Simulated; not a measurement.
Below: the electronic bands of AlAs wire along [100], 14 atoms a period, H-terminated.

Method: DFT PBE, plane waves, PAW; relaxation at a fixed period. Run with stretch 0.98, cutoff 420 eV, 1×1×11 k-mesh, Fermi-Dirac occupations, smearing width 0.05 eV, PAW set soft 2. Values taken over the cell's volume include its vacuum. The program's warnings: stress SCF threshold loose.

Electronic bands along the path, in eV, zero at the Fermi level; v1 is the highest filled band, c1 the lowest empty one:

| point | v4 | v3 | v2 | v1 | c1 | c2 | c3 | c4 |
| --- | --- | --- | --- | --- | --- | --- | --- | --- |
| Γ | -1.97 | -1.80 | -1.60 | -1.57 | 1.50 | 1.79 | 1.94 | 2.09 |
| halfway | -2.01 | -1.81 | -1.69 | -1.62 | 1.74 | 1.92 | 2.07 | 2.12 |
| Z | -2.00 | -1.84 | -1.81 | -1.72 | 1.68 | 2.10 | 2.13 | 2.31 |

Question: Read off the main features.

The 142 valence electrons fill 71 bands exactly, which allows a gap. On this path the gap is direct, 3.07 eV, with the valence top at Γ and the conduction bottom at Γ.

Cost of the run (relaxation of atoms and bands, PBE, Al7As7H16, 30 atoms, k-mesh 1×1×11, cutoff 420 eV): 6.6 min of wall time on 4 threads of Arm Neoverse V1, shared host.

[Hosts, paths, dates, database ids (printed as entryN), source tags and the programs' standing remarks are cut or masked in the printed files.]
